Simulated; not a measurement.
**Simulated STM of Nb(100)-p(2x2)-H, hollow site**

Aim: Tersoff-Hamann images and vacuum spectra of Nb(100)-p(2x2)-H, hollow site.

Main program and level: unnamed code; plane-wave DFT, PBEsol, built-in PAW, in the first sound run; inputs show where later runs differ.

## (1) Set-up

The cell holds 21 atoms: 20 Nb and 1 H. Its edges and angles: a = 6.600 Å, b = 6.600 Å, c = 24.100 Å, α = 90.0°, β = 90.0°, γ = 90.0°. Vacuum lies along c.

## (2) Relaxation

The structure is relaxed first, because levels and dipoles at a surface follow the positions of the outer atoms.

Contents of input.yaml:

```yaml
crystal:
  lattice:
    - [6.6, 0.0, 0.0]
    - [0.0, 6.6, 0.0]
    - [0.0, 0.0, 24.1]
  atoms:
    - { symbol: Nb, position: [0.0, 0.0, 0.3526970954] }
    - { symbol: Nb, position: [0.0, 0.5, 0.3526970954] }
    - { symbol: Nb, position: [0.5, 0.0, 0.3526970954] }
    - { symbol: Nb, position: [0.5, 0.5, 0.3526970954] }
    - { symbol: Nb, position: [0.25, 0.25, 0.4211618257] }
    - { symbol: Nb, position: [0.25, 0.75, 0.4211618257] }
    - { symbol: Nb, position: [0.75, 0.25, 0.4211618257] }
    - { symbol: Nb, position: [0.75, 0.75, 0.4211618257] }
    - { symbol: Nb, position: [0.0, 0.0, 0.489626556] }
    - { symbol: Nb, position: [0.0, 0.5, 0.489626556] }
    - { symbol: Nb, position: [0.5, 0.0, 0.489626556] }
    - { symbol: Nb, position: [0.5, 0.5, 0.489626556] }
    - { symbol: Nb, position: [0.25, 0.25, 0.5580912863] }
    - { symbol: Nb, position: [0.25, 0.75, 0.5580912863] }
    - { symbol: Nb, position: [0.75, 0.25, 0.5580912863] }
    - { symbol: Nb, position: [0.75, 0.75, 0.5580912863] }
    - { symbol: Nb, position: [0.0, 0.0, 0.6265560166] }
    - { symbol: Nb, position: [0.0, 0.5, 0.6265560166] }
    - { symbol: Nb, position: [0.5, 0.0, 0.6265560166] }
    - { symbol: Nb, position: [0.5, 0.5, 0.6265560166] }
    - { symbol: H, position: [0.25, 0.25, 0.6473029046] }
kpoints:
  mp_grid: { grid: [4, 4, 1] }
hamiltonian:
  xc: pbesol
scf:
  occupations: { method: fermi_dirac, width: 0.1 }
  convergence: { dr2_threshold: 1.0e-08 }
efield:
  axis: 3
  dipole_correction: true
  ramp_position: 0.97
  ramp_width: 0.06
relax:
  f_tol: 0.015
  max_steps: 90
  constraints: [{ sites: [0, 1, 2, 3, 4, 5, 6, 7] }]
output:
  write_potential: true
  write_density: true
  volumetric_format: npy
```

Command:

```bash
> dft run input.yaml --threads 4 --pin off --max-ram 6144MiB --backend cpu --events-out ev --progress --plain --runs-dir out
```

Numbers of over 12 decimals in the logs are rounded to 6 here.

The program printed:

```text
Engine: dft, x86_64-unknown-linux-gnu
Pseudopotentials: kind: paw
Pseudopotential: Nb, paw, valence charge 13, recommended cutoff 420 eV (normal), Nb.paw
Pseudopotential: H, paw, valence charge 1, recommended cutoff 420 eV (normal), H.paw
Functional definition: PBEsol
  exchange = pbesol_x
  correlation = pbesol_c
Crystal: 21 atoms, lattice volume = 1049.796 Å³
Basis set: ecut = 420 eV, 20417 PW (Γ), exchange–correlation on 90×90×324 points (8 copies of the dense FFT grid, shifted against one another)
Bands: 157, of which v1, the nominal top of the filled ones, is band 131 counted from 1 (130 counted from 0)
Symmetry: 8 space group operations
Space group: P4mm (ITA 99), of the structure as read, at distance tolerance 1.0e-4 Å
k-points: 6 of 16
Non-local potential: Nb, projectors of the file, l = 0: 3, l = 1: 2, l = 2: 2, l = 3: 1
Non-local potential: H, projectors of the file, l = 0: 2, l = 1: 1
PAW form: soft (Blöchl's): semilocal exchange-correlation on the pseudo side does not see the compensation charge
PAW frozen core: Nb, regenerated for the run's functional, and the local potential with it (the file was generated under x = pbe(κ = 0.804, μ = 0.219515), c = pbe(β = 0.066725))
PAW one-centre angular grid: Nb, 590 points (default); XC on 64 Gauss nodes
PAW one-centre angular grid: H, 110 points (default); XC on 64 Gauss nodes
Initial density: superposition of atomic densities (neutral atoms: chi_scale 0, normalization atom), corrected by the library's trained network
Initial wavefunctions: pseudopotential atomic-orbital guess
Functional: x = pbesol(κ = 0.804, μ = 0.123457), c = pbesol(β = 0.046)
SCF iter   1: F=—  HF=-89910.371719 eV  |F-HF|=—  |Δ(HF+E_count)|=         —  Δρ=9.38e-3  dr2=1.28e1  ethr=1.77e-3  p=-0.014 e·Å  D=-2.46e-3 V/Å  ΔV_dip=0.06 eV  dr2_dipole=5.63e-2  V_vac-E_F(+/−)=4.13/4.07 eV  ⟨swp⟩=9.8  Hψ=4612  notcnv=0
efield: sawtooth ramp at fractional position 0.9700 (set: `efield.ramp_position`, or a place that a band, a saddle search or an elastic batch's reference lends), width 0.0600; the density the first Hamiltonian is built on has a dipole p = -0.014 e·Å; the dipole correction subtracts the counter field D = -2.46e-3 V/Å, which shifts the + side's vacuum level by +0.06 eV against the − side's; the planar-averaged density in the ramp window peaks in size at 3.1e-5 e/Å³
preconditioner: auto → LDOS  [metal: Δε(μ)=0.030 eV  Ē_g=2.984 eV  σ=0.100 eV  W_gap=0.07  n_scr=180 (ndim 8)  ℏωp=11.5 eV  f_vac=0.563  D(μ)=27.19/eV (n_scr^D=180)  β→1.0]
SCF iter   2: F=—  HF=-89910.007870 eV  |F-HF|=—  |Δ(HF+E_count)|=   3.64e-1  Δρ=5.17e-3  dr2=3.22e0  ethr=1.77e-3  p=-0.006 e·Å  D=-1.06e-3 V/Å  ΔV_dip=0.03 eV  dr2_dipole=1.11e-3  V_vac-E_F(+/−)=3.73/3.71 eV  ⟨swp⟩=3.0  Hψ=1442  notcnv=0
SCF iter   3: F=—  HF=-89909.898069 eV  |F-HF|=—  |Δ(HF+E_count)|=   1.10e-1  Δρ=7.68e-4  dr2=2.79e-2  ethr=1.23e-3  p=-0.005 e·Å  D=-8.35e-4 V/Å  ΔV_dip=0.02 eV  dr2_dipole=6.87e-4  V_vac-E_F(+/−)=3.83/3.81 eV  ⟨swp⟩=2.0  Hψ=1110  notcnv=0
SCF iter   4: F=—  HF=-89909.903829 eV  |F-HF|=—  |Δ(HF+E_count)|=   5.76e-3  Δρ=3.05e-4  dr2=2.31e-3  ethr=1.07e-5  p=-0.005 e·Å  D=-7.99e-4 V/Å  ΔV_dip=0.02 eV  dr2_dipole=3.74e-9  V_vac-E_F(+/−)=3.81/3.79 eV  ⟨swp⟩=2.8  Hψ=1297  notcnv=0
SCF iter   5: F=—  HF=-89909.903871 eV  |F-HF|=—  |Δ(HF+E_count)|=   4.16e-5  Δρ=1.11e-4  dr2=3.28e-4  ethr=8.86e-7  p=-0.005 e·Å  D=-8.13e-4 V/Å  ΔV_dip=0.02 eV  dr2_dipole=8.07e-11  V_vac-E_F(+/−)=3.81/3.79 eV  ⟨swp⟩=2.3  Hψ=1334  notcnv=0
SCF iter   6: F=—  HF=-89909.903905 eV  |F-HF|=—  |Δ(HF+E_count)|=   3.43e-5  Δρ=2.92e-5  dr2=8.32e-5  ethr=1.26e-7  p=-0.005 e·Å  D=-8.51e-4 V/Å  ΔV_dip=0.02 eV  dr2_dipole=5.41e-8  V_vac-E_F(+/−)=3.82/3.79 eV  ⟨swp⟩=2.3  Hψ=1278  notcnv=0
SCF iter   7: F=—  HF=-89909.903847 eV  |F-HF|=—  |Δ(HF+E_count)|=   5.85e-5  Δρ=1.23e-5  dr2=8.23e-6  ethr=3.19e-8  p=-0.005 e·Å  D=-8.75e-4 V/Å  ΔV_dip=0.02 eV  dr2_dipole=2.00e-10  V_vac-E_F(+/−)=3.82/3.80 eV  ⟨swp⟩=2.2  Hψ=1236  notcnv=0
SCF iter   8: F=—  HF=-89909.904241 eV  |F-HF|=—  |Δ(HF+E_count)|=   3.95e-4  Δρ=4.74e-6  dr2=1.07e-6  ethr=3.15e-9  p=-0.005 e·Å  D=-8.88e-4 V/Å  ΔV_dip=0.02 eV  dr2_dipole=8.23e-11  V_vac-E_F(+/−)=3.82/3.80 eV  ⟨swp⟩=2.3  Hψ=1360  notcnv=0
SCF iter   9: F=—  HF=-89909.904242 eV  |F-HF|=—  |Δ(HF+E_count)|=   1.82e-7  Δρ=2.39e-6  dr2=2.07e-7  ethr=4.08e-10  p=-0.005 e·Å  D=-8.93e-4 V/Å  ΔV_dip=0.02 eV  dr2_dipole=2.65e-10  V_vac-E_F(+/−)=3.82/3.80 eV  ⟨swp⟩=2.5  Hψ=1473  notcnv=0
SCF iter  10: F=-89909.904242 eV  HF=-89909.904242 eV  |F-HF|=1.09e-9  |Δ(HF+E_count)|=   4.50e-8  Δρ=6.17e-7  dr2=8.48e-9  ethr=3.83e-12  p=-0.005 e·Å  D=-8.96e-4 V/Å  ΔV_dip=0.02 eV  dr2_dipole=1.36e-10  V_vac-E_F(+/−)=3.82/3.80 eV  ⟨swp⟩=9.2  Hψ=7122  notcnv=0
SCF 1 converged in 10 iterations: F = -89909.904242 eV  dr2 = 8.48e-9
  greatest PAW one-centre occupation: 0.998 electrons in one spin orbital (limit 2), on the Nb atom at site 4 (counted from 0), in its partial waves of l = 0
relax step   1: F+E_penalty+E_count = -89909.90424161 eV  Δ(F+E_penalty+E_count) = +0.000e0 eV  max|allowed force component| = 1.438e0 eV/Å  Δτ_max = 0.0000 Å  (10 SCF iters, accepted)
Initial density: handed on by an earlier stage of this run
Initial wavefunctions: those handed on with the density
SCF iter   1: F=—  HF=-89911.158105 eV  |F-HF|=—  |Δ(HF+E_count)|=         —  Δρ=1.30e-2  dr2=8.62e0  ethr=3.10e-3  p=-0.005 e·Å  D=-8.96e-4 V/Å  ΔV_dip=0.02 eV  dr2_dipole=1.45e0  V_vac-E_F(+/−)=3.88/3.86 eV  ⟨swp⟩=5.8  Hψ=2152  notcnv=0
efield: sawtooth ramp at fractional position 0.9700 (set: `efield.ramp_position`, or a place that a band, a saddle search or an elastic batch's reference lends), width 0.0600; the density the first Hamiltonian is built on has a dipole p = -0.005 e·Å; the dipole correction subtracts the counter field D = -8.96e-4 V/Å, which shifts the + side's vacuum level by +0.02 eV against the − side's; the planar-averaged density in the ramp window peaks in size at 6.0e-7 e/Å³
preconditioner: auto → LDOS  [metal: Δε(μ)=0.054 eV  Ē_g=3.029 eV  σ=0.100 eV  W_gap=0.13  n_scr=180 (ndim 8)  ℏωp=11.5 eV  f_vac=0.567  D(μ)=24.05/eV (n_scr^D=130)  β→1.0]
SCF iter   2: F=—  HF=-89910.682895 eV  |F-HF|=—  |Δ(HF+E_count)|=   4.75e-1  Δρ=5.65e-3  dr2=7.31e-1  ethr=3.10e-3  p=0.033 e·Å  D=5.75e-3 V/Å  ΔV_dip=-0.14 eV  dr2_dipole=3.07e-2  V_vac-E_F(+/−)=3.69/3.83 eV  ⟨swp⟩=2.0  Hψ=1392  notcnv=0
[...]
preconditioner: auto → LDOS  [metal: Δε(μ)=0.063 eV  Ē_g=3.026 eV  σ=0.100 eV  W_gap=0.15  n_scr=180 (ndim 8)  ℏωp=11.5 eV  f_vac=0.571  D(μ)=22.74/eV (n_scr^D=130)  β→1.0]
SCF iter   2: F=—  HF=-89910.797489 eV  |F-HF|=—  |Δ(HF+E_count)|=   3.71e-4  Δρ=1.75e-4  dr2=2.00e-3  ethr=4.13e-6  p=0.036 e·Å  D=6.18e-3 V/Å  ΔV_dip=-0.15 eV  dr2_dipole=9.71e-7  V_vac-E_F(+/−)=3.66/3.81 eV  ⟨swp⟩=1.8  Hψ=1103  notcnv=0
SCF iter   3: F=—  HF=-89910.797421 eV  |F-HF|=—  |Δ(HF+E_count)|=   6.82e-5  Δρ=5.85e-5  dr2=2.33e-4  ethr=7.65e-7  p=0.035 e·Å  D=6.08e-3 V/Å  ΔV_dip=-0.15 eV  dr2_dipole=1.45e-5  V_vac-E_F(+/−)=3.66/3.81 eV  ⟨swp⟩=2.0  Hψ=1220  notcnv=0
SCF iter   4: F=—  HF=-89910.797416 eV  |F-HF|=—  |Δ(HF+E_count)|=   5.39e-6  Δρ=1.47e-5  dr2=6.42e-6  ethr=8.91e-8  p=0.035 e·Å  D=6.07e-3 V/Å  ΔV_dip=-0.15 eV  dr2_dipole=9.21e-7  V_vac-E_F(+/−)=3.66/3.81 eV  ⟨swp⟩=2.0  Hψ=1268  notcnv=0
SCF iter   5: F=—  HF=-89910.797875 eV  |F-HF|=—  |Δ(HF+E_count)|=   4.59e-4  Δρ=3.71e-6  dr2=2.72e-7  ethr=2.46e-9  p=0.035 e·Å  D=6.05e-3 V/Å  ΔV_dip=-0.15 eV  dr2_dipole=1.51e-8  V_vac-E_F(+/−)=3.66/3.81 eV  ⟨swp⟩=3.0  Hψ=1534  notcnv=0
SCF iter   6: F=—  HF=-89910.797875 eV  |F-HF|=—  |Δ(HF+E_count)|=   1.89e-7  Δρ=1.76e-6  dr2=8.11e-8  ethr=1.04e-10  p=0.035 e·Å  D=6.04e-3 V/Å  ΔV_dip=-0.15 eV  dr2_dipole=2.28e-8  V_vac-E_F(+/−)=3.66/3.81 eV  ⟨swp⟩=2.8  Hψ=1715  notcnv=0
SCF iter   7: F=—  HF=-89910.797875 eV  |F-HF|=—  |Δ(HF+E_count)|=   3.99e-8  Δρ=6.31e-7  dr2=1.08e-8  ethr=3.11e-11  p=0.035 e·Å  D=6.03e-3 V/Å  ΔV_dip=-0.15 eV  dr2_dipole=1.23e-9  V_vac-E_F(+/−)=3.66/3.81 eV  ⟨swp⟩=2.2  Hψ=1538  notcnv=0
SCF iter   8: F=-89910.797875 eV  HF=-89910.797875 eV  |F-HF|=5.38e-10  |Δ(HF+E_count)|=   1.18e-9  Δρ=2.09e-7  dr2=1.32e-9  ethr=3.83e-12  p=0.035 e·Å  D=6.02e-3 V/Å  ΔV_dip=-0.15 eV  dr2_dipole=4.61e-11  V_vac-E_F(+/−)=3.66/3.81 eV  ⟨swp⟩=9.3  Hψ=6194  notcnv=0
SCF 5 converged in 8 iterations: F = -89910.797875 eV  dr2 = 1.32e-9
relax step   5: F+E_penalty+E_count = -89910.79787515 eV  Δ(F+E_penalty+E_count) = -6.418e-4 eV  max|allowed force component| = 1.356e-2 eV/Å  Δτ_max = 0.0071 Å  (8 SCF iters, accepted)
NSCF: frozen V_eff on 6 k-points
the band table was solved once a step of the walk had ended and its energy, with any forces and stress, was formed, with the checks that follow a solve (3809 applications of the Hamiltonian). They found nothing against the state; the energy, forces and stress were not computed again (output.eigenvalues in the input reference)
WARN: The output density's exchange-correlation potential varies sharply where the density is thin. Do not read a vacuum level from v_tot or v_xc, or from such a field of the output density. On a cell that repeats whose density bears no net charge and no dipole along the vacuum's axis use v_es (v_loc + v_h of the components); under efield.dipole_correction with no amplitude use v_es + v_field, which holds any externa [...]
SCF converged after 8 iterations
Free energy (F): -89910.797875 eV
Harris-Foulkes:  -89910.797875 eV  (|F-HF|=5.38e-10)
Internal energy: -89910.010325 eV  (E = F + TS)
E sigma→0 (E₀):  -89910.404100 eV
Entropy (-TS):   -0.787550 eV (-37.502 meV/atom)
Fermi energy:    3.819987 eV
Dipole field:    D = 0.006018 V/Å  (p = 0.034911 e·Å, saw-weighted, corrected)
Work function:   Φ+ = 3.6609 eV   Φ− = 3.8060 eV
Levels:          The Fermi level and band energies are counted from a zero that moves with the ramp; work functions are not
--- Per-component energies (eV) ---
  E_band       = -5033.622262
  E_kinetic    = 7890.634938
  E_local      = -269707.240097  (includes V_loc(G=0)·N_el)
  E_nonlocal   = 2446.152087
  E_hartree    = 130377.649053
  E_xc         = -3479.610524
  E_vxc        = -4236.560291  (∫ρ·V_xc dr)
  E_paw        = -60358.902725  (= ΣΔE_a)
  E_vpaw       = -2182.406711  (= ΣTr[D̂ρ^β])
  E_aug_tail   = -0.000905  (compensation charges beyond the density's cutoff)
  E_efield     = 0.000105  (sawtooth field / dipole correction)
  E_vefield    = 0.488921  (∫n·V_field dr)
  E_ewald      = 102917.533565
  E_core_change = 3.774179  (= ΣΔE_core)
  E_smearing   = -0.787550  (= −TS)
  E_closure    = 0.000000  (closes the sum)
  Σ components = -89910.797875   (vs F -89910.797875, Δ=0.00e0)
--- Forces (eV/Å), atoms counted from 1 ---
  atom   1  Nb    -0.00309580    -0.00309580     1.65044896
  atom   2  Nb    -0.00309580     0.00309580     1.65044896
  atom   3  Nb     0.00309580    -0.00309580     1.65044896
  atom   4  Nb     0.00309580     0.00309580     1.65044896
  atom   5  Nb    -0.00000000     0.00000000    -1.70862562
  atom   6  Nb     0.00000000     0.00000000    -1.63020559
  atom   7  Nb     0.00000000     0.00000000    -1.63020559
  atom   8  Nb    -0.00000000     0.00000000    -1.63332717
  atom   9  Nb     0.00363683     0.00363683    -0.00047667
  atom  10  Nb     0.00363683    -0.00363683    -0.00047667
  atom  11  Nb    -0.00363683     0.00363683    -0.00047667
  atom  12  Nb    -0.00363683    -0.00363683    -0.00047667
  atom  13  Nb    -0.00000000     0.00000000    -0.01355683
  atom  14  Nb     0.00000000     0.00000000     0.00009757
  atom  15  Nb     0.00000000     0.00000000     0.00009757
  atom  16  Nb    -0.00000000     0.00000000     0.00351878
  atom  17  Nb    -0.00581383    -0.00581383     0.00303136
  atom  18  Nb    -0.00581383     0.00581383     0.00303136
  atom  19  Nb     0.00581383    -0.00581383     0.00303136
  atom  20  Nb     0.00581383     0.00581383     0.00303136
  atom  21  H     -0.00000000     0.00000000     0.00020534
  max |Σ_I F_I| component: 1.31e-5 eV/Å
--- Band table (eV; the first three rows and the last of 6) ---
  k-point 0: bands = [... 127 lower, 3.9312, 3.9312, 3.9682, 4.0262, 4.0262, 4.1286, 4.2017, 4.2017, ... 22 higher]
  k-point 1: bands = [... 127 lower, 3.6537, 3.6799, 3.8251, 3.8835, 4.0510, 4.1175, 4.1937, 4.3160, ... 22 higher]
  k-point 2: bands = [... 127 lower, 3.5863, 3.6266, 3.6366, 3.8823, 3.9220, 3.9227, 3.9646, 3.9846, ... 22 higher]
  k-point 5: bands = [... 127 lower, 2.9720, 2.9746, 3.2030, 3.2051, 3.2051, 4.0860, 4.0860, 4.1115, ... 22 higher]
--- Relaxed structure (5 steps of the walk, 5 accepted, 0 SCFs on fresh bases) ---
  F+E_penalty+E_count = -89910.79787515 eV   max|allowed force component| = 1.356e-2 eV/Å
  atoms:
    - { symbol: Nb, position: [0.0, 0.0, 0.352697] }
    - { symbol: Nb, position: [0.0, 0.5, 0.352697] }
    - { symbol: Nb, position: [0.5, 0.0, 0.352697] }
    - { symbol: Nb, position: [0.5, 0.5, 0.352697] }
    - { symbol: Nb, position: [0.25, 0.25, 0.421162] }
    - { symbol: Nb, position: [0.25, 0.750000, 0.421162] }
    - { symbol: Nb, position: [0.750000, 0.25, 0.421162] }
    - { symbol: Nb, position: [0.750000, 0.750000, 0.421162] }
    - { symbol: Nb, position: [0.000102424, 0.000102424, 0.487277] }
    - { symbol: Nb, position: [0.000102424, 0.499898, 0.487277] }
    - { symbol: Nb, position: [0.499898, 0.000102424, 0.487277] }
    - { symbol: Nb, position: [0.499898, 0.499898, 0.487277] }
    - { symbol: Nb, position: [0.25, 0.25, 0.556669] }
    - { symbol: Nb, position: [0.25, 0.750000, 0.557324] }
    - { symbol: Nb, position: [0.750000, 0.25, 0.557324] }
    - { symbol: Nb, position: [0.750000, 0.750000, 0.555539] }
    - { symbol: Nb, position: [-0.000622446, -0.000622446, 0.614680] }
    - { symbol: Nb, position: [-0.000622446, 0.500622, 0.614680] }
    - { symbol: Nb, position: [0.500622, -0.000622446, 0.614680] }
    - { symbol: Nb, position: [0.500622, 0.500622, 0.614680] }
    - { symbol: H, position: [0.25, 0.25, 0.638574] }
```

The job ended after 68 s (4 threads of Intel Xeon 6975P-C (Granite Rapids), shared host; peak memory 3.1 GiB).

The steps of the relaxation:

```
step  energy less that of the first step (eV)  largest force component (eV/Å)
   1                                   0.0000                          1.4378
   2                                  -0.6947                          0.9821
   3                                  -0.8762                          0.3113
   4                                  -0.8930                          0.0514
   5                                  -0.8936                          0.0136
```

The run keeps the 8 symmetry operations that it works with, so distortions that break them were not tested.

The atoms that moved most (Å):

```
atom      dx      dy      dz  length
Nb17  -0.004  -0.004  -0.286   0.286
Nb20   0.004   0.004  -0.286   0.286
Nb18  -0.004   0.004  -0.286   0.286
Nb19   0.004  -0.004  -0.286   0.286
 H21   0.000   0.000  -0.210   0.210
Nb16   0.000   0.000  -0.062   0.062
 Nb9   0.001   0.001  -0.057   0.057
Nb10   0.001  -0.001  -0.057   0.057
```

This step gave:

```yaml
energy_at_zero_smearing: -89910.4041 eV
work_function_upper_face: 3.661 eV
work_function_lower_face: 3.806 eV
dipole_along_the_normal: 0.03491 e·Å
step_between_the_vacuum_levels: -0.1450 eV
```

The relaxation took 5 steps and lowered the energy by 0.89 eV; the largest force on the free atoms ends at 0.014 eV/Å.

The work function of the upper face is 3.66 eV.

(Continued in part 2 of 3.)

[Logs are printed without paths, hosts, clocks, repeated set-up lines and the standing remarks that a program may print on its own settings, such as how far it seeks lower states.]

[Hosts, paths, dates, database ids (printed as entryN), source tags and the programs' standing remarks are cut or masked in the printed files.]
